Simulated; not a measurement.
## One crystal, many levels of theory: PtSe2/PtSe2 (1T bilayer)

Aim: the gap of PtSe2/PtSe2 (1T bilayer) at several levels of theory on one structure, with the time that each takes.

Method: density functionals, hybrids and G0W0, plane waves, PAW.

### 1. The structure

The cell holds 6 atoms: 2 Pt and 4 Se. Its edges and angles: a = 3.722 Å, b = 3.722 Å, c = 39.000 Å, α = 90.0°, β = 90.0°, γ = 120.0°. Regions: layer 1 (PtSe2), 3 atoms (1 Pt and 2 Se); layer 2 (PtSe2), 3 atoms (1 Pt and 2 Se). Vacuum lies along c.

The structure was relaxed with PBE-D3(BJ). The runs that relaxed it are not among those shown. Spin-orbit coupling is left out unless a step names it. The default PAW set here is soft_2. Its files were made with PBE. The Coulomb interaction is cut off across the vacuum.

### 2. PBE on the 6×6×1 mesh

Levels along a band path and on the mesh show where this functional puts the band edges.

This step: DFT, PBE, plane waves, PAW.

Contents of input.yaml:

```yaml
crystal:
  lattice:
    - [3.7215305215, 0.0, 0.0]
    - [-1.8607652608, 3.2229399726, 0.0]
    - [0.0, 0.0, 39.0]
  atoms:
    - { symbol: Pt, position: [0.0, 0.0, 0.4328472593] }
    - { symbol: Se, position: [0.3333333333, 0.6666666667, 0.4662618763] }
    - { symbol: Se, position: [0.6666666667, 0.3333333333, 0.3989629108] }
    - { symbol: Pt, position: [0.3333333333, 0.6666666667, 0.5671668297] }
    - { symbol: Se, position: [0.0, 0.0, 0.6010370892] }
    - { symbol: Se, position: [0.6666666667, 0.3333333333, 0.5335458039] }
  periodic: [true, true, false]
kpoints:
  mp_grid: { grid: [6, 6, 1] }
  band_path:
    path:
      - [0, 0, 0]
      - [0.5, 0, 0]
      - [0.3333333333333, 0.3333333333333, 0]
      - [0, 0, 0]
    npoints: 10
hamiltonian:
  xc: pbe
scf:
  occupations: { method: fermi_dirac, width: 0.02 }
  n_extra_bands: 6
output:
  eigenvalues: true
  write_density: true
  write_potential: true
  elf: true
  volumetric_format: npy
```

Launch:

```
dft run input.yaml --threads 8 --pin off --max-ram 17510MiB --backend cpu --events-out ev --progress --plain --runs-dir out
```

Numbers of over 12 decimals in the logs are rounded to 6 here.

The log of the run:

```text
scf.n_extra_bands = 6 over 50 filled bands (N_el = 100.0): the run solves 56 bands
Engine: dft, aarch64-unknown-linux-gnu
Pseudopotentials: kind: paw
Pseudopotential: Pt, paw, valence charge 18, recommended cutoff 420 eV (normal), Pt.paw
Pseudopotential: Se, paw, valence charge 16, recommended cutoff 420 eV (normal), Se.paw
Functional definition: PBE
  parameter kappa = 0.804
  parameter beta = 0.066725
  exchange = pbe_x(kappa = kappa, mu = beta*pi^2/3)
  correlation = pbe_c(beta = beta)
Crystal: 6 atoms, lattice volume = 467.777 Å³
Basis set: ecut = 420 eV, 9215 PW (Γ)
Bands: 56, of which v1, the nominal top of the filled ones, is band 50 counted from 1 (49 counted from 0)
Symmetry: 6 space group operations
Space group: P3m1 (ITA 156), of the structure as read, at distance tolerance 7.8e-5 Å
k-points: 7 of 36 (time reversal used)
Non-local potential: Pt, projectors of the file, l = 0: 3, l = 1: 2, l = 2: 2, l = 3: 1
Non-local potential: Se, projectors of the file, l = 0: 2, l = 1: 2, l = 2: 3, l = 3: 1
PAW form: soft (Blöchl's): semilocal exchange-correlation on the pseudo side does not see the compensation charge
PAW one-centre angular grid: Pt, 590 points (default); XC on 64 Gauss nodes
PAW one-centre angular grid: Se, 590 points (default); XC on 64 Gauss nodes
Initial density: superposition of atomic densities (neutral atoms: chi_scale 0, normalization atom), corrected by the library's trained network
Initial wavefunctions: pseudopotential atomic-orbital guess
Functional: x = pbe(κ = 0.804, μ = 0.219515), c = pbe(β = 0.066725)
SCF iter   1: F=—  HF=-46924.644596 eV  |F-HF|=—  |Δ(HF+E_count)|=         —  Δρ=1.60e-3  dr2=2.84e-2  ethr=1.77e-3  ⟨swp⟩=13.4  Hψ=2289  notcnv=0
preconditioner: auto → Resta (q_TF=auto, 2.110 Å⁻¹)  ε∞=3.0  [insulator: Δε(μ)=0.892 eV  Ē_g=8.021 eV  σ=0.020 eV  W_gap=1.00  n_scr=92 (ndim 8)  ℏωp=11.4 eV  f_vac=0.715  D(μ)=0.00/eV (n_scr^D=0)  ε∞_Penn≈3.0  vacuum switching on, ρ_ref=4.7e-3 e/Å³]
SCF iter   2: F=—  HF=-46924.644555 eV  |F-HF|=—  |Δ(HF+E_count)|=   4.08e-5  Δρ=1.25e-3  dr2=8.27e-2  ethr=2.84e-5  ⟨swp⟩=4.1  Hψ=891  notcnv=0  defer=10
SCF iter   3: F=—  HF=-46924.641007 eV  |F-HF|=—  |Δ(HF+E_count)|=   3.55e-3  Δρ=6.57e-4  dr2=1.63e-2  ethr=2.84e-5  ⟨swp⟩=3.7  Hψ=581  notcnv=0  defer=10
SCF iter   4: F=—  HF=-46924.640428 eV  |F-HF|=—  |Δ(HF+E_count)|=   5.78e-4  Δρ=3.72e-4  dr2=8.53e-4  ethr=1.63e-5  ⟨swp⟩=2.1  Hψ=571  notcnv=0  defer=10
SCF iter   5: F=—  HF=-46924.640529 eV  |F-HF|=—  |Δ(HF+E_count)|=   1.01e-4  Δρ=1.37e-4  dr2=2.47e-4  ethr=8.53e-7  ⟨swp⟩=2.9  Hψ=598  notcnv=0  defer=10
SCF iter   6: F=—  HF=-46924.640546 eV  |F-HF|=—  |Δ(HF+E_count)|=   1.68e-5  Δρ=5.64e-5  dr2=3.70e-5  ethr=2.47e-7  ⟨swp⟩=2.9  Hψ=566  notcnv=0  defer=10
SCF iter   7: F=—  HF=-46924.640661 eV  |F-HF|=—  |Δ(HF+E_count)|=   1.15e-4  Δρ=2.90e-5  dr2=4.32e-6  ethr=3.70e-8  ⟨swp⟩=2.7  Hψ=562  notcnv=0  defer=10
SCF iter   8: F=—  HF=-46924.640665 eV  |F-HF|=—  |Δ(HF+E_count)|=   4.51e-6  Δρ=1.25e-5  dr2=1.29e-6  ethr=4.32e-9  ⟨swp⟩=3.0  Hψ=675  notcnv=0  defer=10
SCF iter   9: F=—  HF=-46924.640666 eV  |F-HF|=—  |Δ(HF+E_count)|=   7.46e-7  Δρ=5.40e-6  dr2=1.97e-7  ethr=1.29e-9  ⟨swp⟩=3.0  Hψ=579  notcnv=0  defer=10
SCF iter  10: F=-46924.640666 eV  HF=-46924.640666 eV  |F-HF|=3.67e-8  |Δ(HF+E_count)|=   2.31e-7  Δρ=1.76e-6  dr2=1.36e-8  ethr=1.00e-10  ⟨swp⟩=13.0  Hψ=1189  notcnv=0
SCF 1 converged in 10 iterations: F = -46924.640666 eV  dr2 = 1.36e-8
[...]
NSCF: frozen V_eff on 31 k-points
WARN: The output density's exchange-correlation potential varies sharply where the density is thin. Do not read a vacuum level from v_tot or v_xc, or from such a field of the output density. On a cell that repeats whose density bears no net charge and no dipole along the vacuum's axis use v_es (v_loc + v_h of the components); under efield.dipole_correction with no amplitude use v_es + v_field, which holds any externa [...]
SCF converged after 10 iterations
Free energy (F): -46924.640666 eV
Harris-Foulkes:  -46924.640666 eV  (|F-HF|=3.67e-8)
Internal energy: -46924.640666 eV  (E = F + TS)
E sigma→0 (E₀):  -46924.640666 eV
Fermi energy:    -4.721363 eV
--- Per-component energies (eV) ---
  E_band       = -3699.423987
  E_kinetic    = 1747.617334
  E_local      = -500886.989150  (includes V_loc(G=0)·N_el)
  E_nonlocal   = -1981.435549
  E_hartree    = 249062.945712
  E_xc         = -940.262715
  E_vxc        = -998.246246  (∫ρ·V_xc dr)
  E_paw        = -26555.576918  (= ΣΔE_a)
  E_vpaw       = 293.743049  (= ΣTr[D̂ρ^β])
  E_aug_tail   = -0.001952  (compensation charges beyond the density's cutoff)
  E_ewald      = 232629.062573
  E_smearing   = -0.000000  (= −TS)
  E_closure    = -0.000000  (closes the sum)
  Σ components = -46924.640666   (vs F -46924.640666, Δ=0.00e0)
--- Band table (eV; the first three rows and the last of 7) ---
  k-point 0: bands = [... 46 lower, -5.8947, -5.6521, -5.6521, -5.2807, -2.9323, -2.9323, -2.6342, -2.6342, ... 2 higher]
  k-point 1: bands = [... 46 lower, -5.9731, -5.8557, -5.6989, -5.1622, -4.0495, -3.7266, -3.2893, -2.8974, ... 2 higher]
  k-point 2: bands = [... 46 lower, -6.7248, -6.4762, -6.4541, -6.0537, -4.1697, -3.4042, -3.3954, -2.8880, ... 2 higher]
  k-point 6: bands = [... 46 lower, -6.9152, -6.7134, -6.5378, -6.5266, -4.3020, -3.9970, -3.8878, -3.3527, ... 2 higher]
```

Run time: 7.3 s. Hardware: 8 threads of Arm Neoverse V2, shared host; peak memory 1.6 GiB; 56 s of CPU time.

This step gave:

```
filled bands                    : 50
gap                             : 0.4415 eV
valence top at                  : k = (0.067, 0.067, 0.000)
conduction bottom at            : k = (0.250, 0.000, 0.000)
least direct gap                : 1.077 eV
cell height                     : 39.00 Å
thickness between outer atoms   : 7.881 Å
ionisation potential (top face) : 4.901 eV
electron affinity (top face)    : 4.460 eV
```

Over mesh and path the gap is 0.441 eV, from k = (0.067, 0.067, 0.000) to k = (0.250, 0.000, 0.000). The least direct gap found is 1.077 eV, at k = (0.200, 0.000, 0.000). On the 6×6×1 mesh alone the same run gives 0.860 eV, so that mesh misses an edge of PBE: 0.860 − 0.441 = +0.419 eV. The program's warnings for this run: xc potential rough in thin density.

### 3. PBE+SOC on the 6×6×1 mesh

This run has two-component orbitals with spin-orbit coupling.

This step: DFT, PBE with spin-orbit coupling, plane waves, PAW.

input.yaml, the sections that differ from step 2:

```yaml
kpoints:
  mp_grid: { grid: [6, 6, 1] }
  band_path:
    path:
      - [0.0, 0.0, 0.0]
      - [0.5, 0.0, 0.0]
      - [0.3333333333, 0.3333333333, 0.0]
      - [0.0666666667, 0.0666666667, 0.0]
      - [0.25, 0.0, 0.0]
      - [0.2, 0.0, 0.0]
    npoints: 1
scf:
  occupations: { method: fermi_dirac, width: 0.02 }
  n_extra_bands: 12
magnetization:
  noncollinear: true
  spin_orbit: true
output:
  eigenvalues: true
# crystal, hamiltonian: as in step 2
```

The log of the run:

```text
[...]
non-collinear run that drives no moment, with spin-orbit: no starting moment large enough to seed its density (crystal.atoms[].spin), no starting occupations that ask for one, no magnetisation constraint and no magnetic field, so the semilocal B_xc is pinned to zero
Crystal: 6 atoms, lattice volume = 467.777 Å³
Basis set: ecut = 420 eV, 9215 PW (Γ)
Bands: 112, of which v1, the nominal top of the filled ones, is band 100 counted from 1 (99 counted from 0)
Symmetry: 6 space group operations + 6 with time reversal
[...]
k-points: 7 of 36 (time reversal used)
Projection manifold: j_resolved (fully-relativistic pseudo-atomic orbitals)
[...]
SCF iter   1: F=—  HF=-46996.119788 eV  |F-HF|=—  |Δ(HF+E_count)|=         —  Δρ=4.27e-2  dr2=9.11e0  dr2_m=0.00e0 (ungated)  ethr=3.10e-3  |M|=0.00e0 ∫|m|=0.00e0 μB  |m|>n=0.0e0 m-floor=0.0e0 τ_xc=0.0e0  β_m=0.30  ⟨swp⟩=15.1  Hψ=5166  notcnv=0
[...]
site 1: m = (+0.0000, +0.0000, +0.0000) μB, |m| = 0.0000 μB  (R = 1.04 Å)
  site 2: m = (+0.0000, +0.0000, +0.0000) μB, |m| = 0.0000 μB  (R = 1.04 Å)
  site 3: m = (+0.0000, +0.0000, +0.0000) μB, |m| = 0.0000 μB  (R = 1.04 Å)
  site 4: m = (+0.0000, +0.0000, +0.0000) μB, |m| = 0.0000 μB  (R = 1.04 Å)
  site 5: m = (+0.0000, +0.0000, +0.0000) μB, |m| = 0.0000 μB  (R = 1.04 Å)
Free energy (F): -46994.513052 eV
[...]
Internal energy: -46994.513052 eV  (E = F + TS)
E sigma→0 (E₀):  -46994.513052 eV
Fermi energy:    -4.691514 eV
[...]
--- Band table (eV; the first three rows and the last of 7) ---
  k-point 0: bands = [... 96 lower, -5.4469, -5.4469, -5.2144, -5.2144, -2.9585, -2.9585, -2.9103, -2.9103, ... 8 higher]
  k-point 1: bands = [... 96 lower, -5.6343, -5.6214, -5.1196, -5.1024, -4.0630, -4.0228, -3.7465, -3.7154, ... 8 higher]
  k-point 2: bands = [... 96 lower, -6.3304, -6.2943, -5.9608, -5.9468, -4.1507, -4.1413, -3.4342, -3.4106, ... 8 higher]
  k-point 6: bands = [... 96 lower, -6.6051, -6.4724, -6.4489, -6.4301, -4.3077, -4.2571, -4.0097, -3.9818, ... 8 higher]
[key lines of the parts left out:]
SCF converged after 13 iterations
Magnetization: |M| = 0.0000 μB,  M = (+0.0000, +0.0000, +0.0000) μB
```

The job ended after 36 s (8 threads; peak memory 4.9 GiB).

Numbers from this step:

- gap: 0.3937 eV
- valence top at: k = (0.067, 0.067, 0.000)
- conduction bottom at: k = (0.250, 0.000, 0.000)
- least direct gap: 0.9908 eV
- cell height: 39.00 Å
- thickness between outer atoms: 7.881 Å
- ionisation potential (top face): 4.832 eV
- electron affinity (top face): 4.438 eV

Over mesh and listed points the gap is 0.394 eV, from k = (0.067, 0.067, 0.000) to k = (0.250, 0.000, 0.000). The least direct gap found is 0.991 eV, at k = (0.200, 0.000, 0.000). On the 6×6×1 mesh alone the same run gives 0.795 eV, so that mesh misses an edge of PBE+SOC: 0.795 − 0.394 = +0.401 eV. PBE+SOC against PBE: 0.394 − 0.441 = −0.047 eV, with the same mesh, set of files (read in its fully relativistic form for the spin-orbit run) and cutoff, and both edges at the same k points. The spin-orbit run sees mesh and listed points alone, so its gap is an upper bound: the coupling can move an edge off these points, the more so as this crystal has no centre of inversion, and the change over the zone, its sign included where it is small, is not known.

### 4. HSE06 on the 6×6×1 mesh

HSE06 mixes in a quarter of exact exchange at short range.

This step: DFT, HSE06, plane waves, PAW.

input.yaml, as its differences from that of step 3:

```diff
@@ -25,10 +25,11 @@
 hamiltonian:
-  xc: pbe
+  xc: hse06
 scf:
-  occupations: { method: fermi_dirac, width: 0.02 }
-  n_extra_bands: 12
-magnetization:
-  noncollinear: true
-  spin_orbit: true
+  occupations: { method: fixed }
+  n_extra_bands: 6
 output:
   eigenvalues: true
+  write_density: true
+  write_potential: true
+  elf: true
+  volumetric_format: npy
```

The log of the run:

```text
[...]
davidson cushion auto → on  (no smearing: the cushion is to keep the highest requested band from converging to the state above it; pin scf.eigensolver.cushion to override)
Crystal: 6 atoms, lattice volume = 467.777 Å³
Basis set: ecut = 420 eV, 9215 PW (Γ)
Bands: 56, of which v1, the nominal top of the filled ones, is band 50 counted from 1 (49 counted from 0)
Symmetry: 6 space group operations
[...]
k-points: 7 of 36 (time reversal used)
[...]
k-point 0: bands = [... 46 lower, -6.3704, -6.0984, -6.0984, -5.6147, -2.7800, -2.7800, -2.4354, -2.4354, ... 2 higher]
  k-point 1: bands = [... 46 lower, -6.5519, -6.4387, -6.2384, -5.5851, -3.9782, -3.6211, -3.1314, -2.6866, ... 2 higher]
  k-point 2: bands = [... 46 lower, -7.4670, -7.1449, -7.0994, -6.6653, -4.0653, -3.2328, -3.2292, -2.6530, ... 2 higher]
  k-point 6: bands = [... 46 lower, -7.9140, -7.6681, -7.4208, -7.4019, -4.1817, -3.8551, -3.7108, -3.1361, ... 2 higher]
  the weakly bound empty levels are not read free of the cell's end (exact_exchange)
[key lines of the parts left out:]
Free energy (F): -46935.111878 eV
Fermi energy:    -5.585140 eV
```

Run time: 2.5 min. Hardware: 8 threads; peak memory 8.2 GiB.

This step gave:

```
gap                             : 0.9128 eV
valence top at                  : k = (0.067, 0.067, 0.000)
conduction bottom at            : k = (0.250, 0.000, 0.000)
least direct gap                : 1.593 eV
ionisation potential (top face) : 5.281 eV
electron affinity (top face)    : 4.368 eV
exact-exchange fraction         : 0.25
```

Over mesh and listed points the gap is 0.913 eV, from k = (0.067, 0.067, 0.000) to k = (0.250, 0.000, 0.000). The least direct gap found is 1.593 eV, at k = (0.200, 0.000, 0.000). On the 6×6×1 mesh alone the same run gives 1.403 eV, so that mesh misses an edge of HSE06: 1.403 − 0.913 = +0.490 eV. HSE06 against PBE: 0.913 − 0.441 = +0.472 eV, with the same mesh, files and cutoff, and both edges at the same k points. The program's warnings for this run: xc potential rough in thin density.

### 5. G0W0@PBE, 6×6×1 mesh, 689 empty bands, screening to 75 eV

G0W0 replaces the xc potential by a self-energy built once from the orbitals of the start. Levels are corrected in the window of bands that the input names, at points of the mesh.

This step: G0W0 on PBE, plane waves, PAW.

input.yaml, as its differences from that of step 4:

```diff
@@ -15,21 +15,12 @@
   mp_grid: { grid: [6, 6, 1] }
-  band_path:
-    path:
-      - [0.0, 0.0, 0.0]
-      - [0.5, 0.0, 0.0]
-      - [0.3333333333, 0.3333333333, 0.0]
-      - [0.0666666667, 0.0666666667, 0.0]
-      - [0.25, 0.0, 0.0]
-      - [0.2, 0.0, 0.0]
-    npoints: 1
 hamiltonian:
-  xc: hse06
+  xc: pbe
 scf:
   occupations: { method: fixed }
-  n_extra_bands: 6
-output:
-  eigenvalues: true
-  write_density: true
-  write_potential: true
-  elf: true
-  volumetric_format: npy
+  convergence: { dr2_threshold: 1.0e-10 }
+gw:
+  n_empty_bands: 689
+  ecut_chi: 75.0
+  qp_bands: [v2, c2]
+  qp_kpoints: band_edges
+  screening: { model: contour_deformation }
```

The log of the run:

```text
[...]
Crystal: 6 atoms, lattice volume = 467.777 Å³
Basis set: ecut = 420 eV, 9215 PW (Γ)
Bands: 60, of which v1, the nominal top of the filled ones, is band 50 counted from 1 (49 counted from 0)
Symmetry: 6 space group operations
[...]
k-points: 7 of 36 (time reversal used)
[...]
1    52     -3.7267   -16.0566    -2.6552   -19.0826  0.7171    -3.3487    -3.3559  root
[...]
6    49     -6.5379   -24.5291     3.2295   -21.0795  0.6953    -6.7604    -6.7579  root
     6    50     -6.5267   -24.6000     3.2799   -21.0958  0.6910    -6.7535    -6.7510  root
     6    51     -4.3021   -16.6256    -2.7485   -19.7841  0.7187    -3.8855    -3.8921  root
     6    52     -3.9971   -15.9020    -2.9907   -19.2842  0.7124    -3.5986    -3.6057  root
[key lines of the parts left out:]
SCF converged after 15 iterations
Free energy (F): -46924.640666 eV
Fermi energy:    -5.162324 eV
```

The job ended after 11 min (8 threads; peak memory 14 GiB).

This step gave:

| Quantity | Value |
| --- | --- |
| bands summed | 739 |
| plane waves in the screening matrix | 721 |
| G0W0 gap over the corrected points | 1.414 eV |
| k of the valence top | 0, 0.1667, 0 |
| k of the conduction bottom | 0.3333, 0.3333, 0 |
| starting gap on the mesh | 0.8602 eV |
| Z at the valence top | 0.7202 |
| Z at the conduction bottom | 0.7187 |
| least direct G0W0 gap over the corrected points | 1.615 eV |

Over 6 of 7 irreducible mesh points the G0W0 gap is 1.414 eV, from k = (0.000, 0.167, 0.000) to k = (0.333, 0.333, 0.000). The PBE gap of this run on the mesh is 0.860 eV. The two states that bound the G0W0 gap lie that far apart at the start, so the correction of the gap is 1.414 − 0.860 = +0.554 eV.

### 6. Gap and time by level

Each gap is the least one over the points named; times are wall times on shared hosts, not benchmarks. A G0W0 time includes the run's own self-consistent start. Runs with listed points see these and the mesh alone, so an edge that moves elsewhere is missed. Rows marked * are further runs, not shown as steps, whose inputs differ from the G0W0 step on the same start in the columns given; solver thresholds can differ too.

```csv
level,mesh,"files, cutoff","bands summed, screening",points,gap (eV),valence top,conduction bottom,least direct gap (eV),time
PBE,6×6×1,"soft_2 PAW, 420 eV",-,mesh and path,0.441,"(0.067, 0.067, 0.000)","(0.250, 0.000, 0.000)",1.077,7.3 s
PBE+SOC,6×6×1,"soft_2 PAW, 420 eV",-,mesh and listed points,0.394,"(0.067, 0.067, 0.000)","(0.250, 0.000, 0.000)",0.991,36 s
HSE06,6×6×1,"soft_2 PAW, 420 eV",-,mesh and listed points,0.913,"(0.067, 0.067, 0.000)","(0.250, 0.000, 0.000)",1.593,2.5 min
G0W0@PBE*,6×6×1,"soft_2 PAW, 420 eV","328, 41 eV",6 of 7 irreducible mesh points,1.353,"(0.000, 0.167, 0.000)","(0.333, 0.333, 0.000)",1.564,1.7 min
G0W0@PBE,6×6×1,"soft_2 PAW, 420 eV","739, 75 eV",6 of 7 irreducible mesh points,1.414,"(0.000, 0.167, 0.000)","(0.333, 0.333, 0.000)",1.615,11 min
```

### 7. Outcome

| Quantity | Value |
| --- | --- |
| PBE, over mesh and path | 0.441 eV |
| PBE+SOC, over mesh and listed points | 0.394 eV |
| HSE06, over mesh and listed points | 0.913 eV |
| G0W0@PBE (739 bands, 6×6×1), over 6 of 7 irreducible mesh points | 1.414 eV |
| known limits | finite bands, screening cutoff and k mesh; no spin-orbit coupling in G0W0; no spin polarisation |

The rows run from 0.394 eV (PBE+SOC) to 1.414 eV (G0W0@PBE (739 bands, 6×6×1)). They differ in bands and screening cutoff of G0W0 and the points over which the gap was sought as well as in level, so only pairs that share these are like for like. PBE+SOC against PBE: 0.394 − 0.441 = −0.047 eV, with the same mesh, set of files (read in its fully relativistic form for the spin-orbit run) and cutoff, and both edges at the same k points. The spin-orbit run sees mesh and listed points alone, so its gap is an upper bound: the coupling can move an edge off these points, the more so as this crystal has no centre of inversion, and the change over the zone, its sign included where it is small, is not known. HSE06 against PBE: 0.913 − 0.441 = +0.472 eV, with the same mesh, files and cutoff, and both edges at the same k points. G0W0@PBE (739 bands, 6×6×1) moves the gap of its own start on the mesh by 1.414 − 0.860 = +0.554 eV, between the same two levels. Over mesh and path, PBE puts the valence top at k = (0.067, 0.067, 0.000) and conduction bottom at k = (0.250, 0.000, 0.000), where no G0W0 correction was computed. The G0W0 gap over the whole zone is therefore not known from this run; at its settings it can only be equal to or under the 1.414 eV found, and no correction is carried over from another point. For the start itself the gap is 0.441 eV over mesh and path and 0.860 eV on the mesh of the G0W0 run. What spin-orbit coupling does to the G0W0 levels was not computed, so no sum with the G0W0 gap is formed. For G0W0@PBE: from 328 bands and 41 eV to 739 bands and 75 eV the gap moves by 1.414 − 1.353 = +0.061 eV; bands and screening cutoff rise together, so their parts are not told apart. Two runs can't test a law of convergence, so the limit is not known. The G0W0 runs are scalar-relativistic. The runs have no spin polarisation, and the cell holds Pt; whether a magnetic state lies lower is not shown here. Where d states form a band edge, one-shot GW is known to depend on its start; the orbital character of the edges was not analysed here. No pair of G0W0 runs that differ in the mesh alone is shown (6×6×1 is a supercell whose nearest images lie 22 Å apart), so the error from the mesh is not known here. G0W0 is shown with one set of atomic data (soft_2 PAW), so the error from the files is not known here. Failed or unusable runs of this series, left out of the table: G0W0@HSE06 (6×6×1 mesh, soft_2 PAW files, 420 eV, 320 empty bands) reached its time limit after 7 min.

[Paths, hosts, dates, memory and timing lines, banners, echoed tables and standing remarks are left out of the program output.]

[Logs are printed without paths, hosts, clocks, repeated set-up lines and the standing remarks that a program may print on its own settings, such as how far it seeks lower states.]

[Runs of the session that timed out or met a known fault of the program may be left out.]

[Cells called generated may have been cut or substituted from an entry of the Crystallography Open Database or the Materials Project.]

[Hosts, paths, dates, database ids (printed as entryN), source tags and the programs' standing remarks are cut or masked in the printed files.]
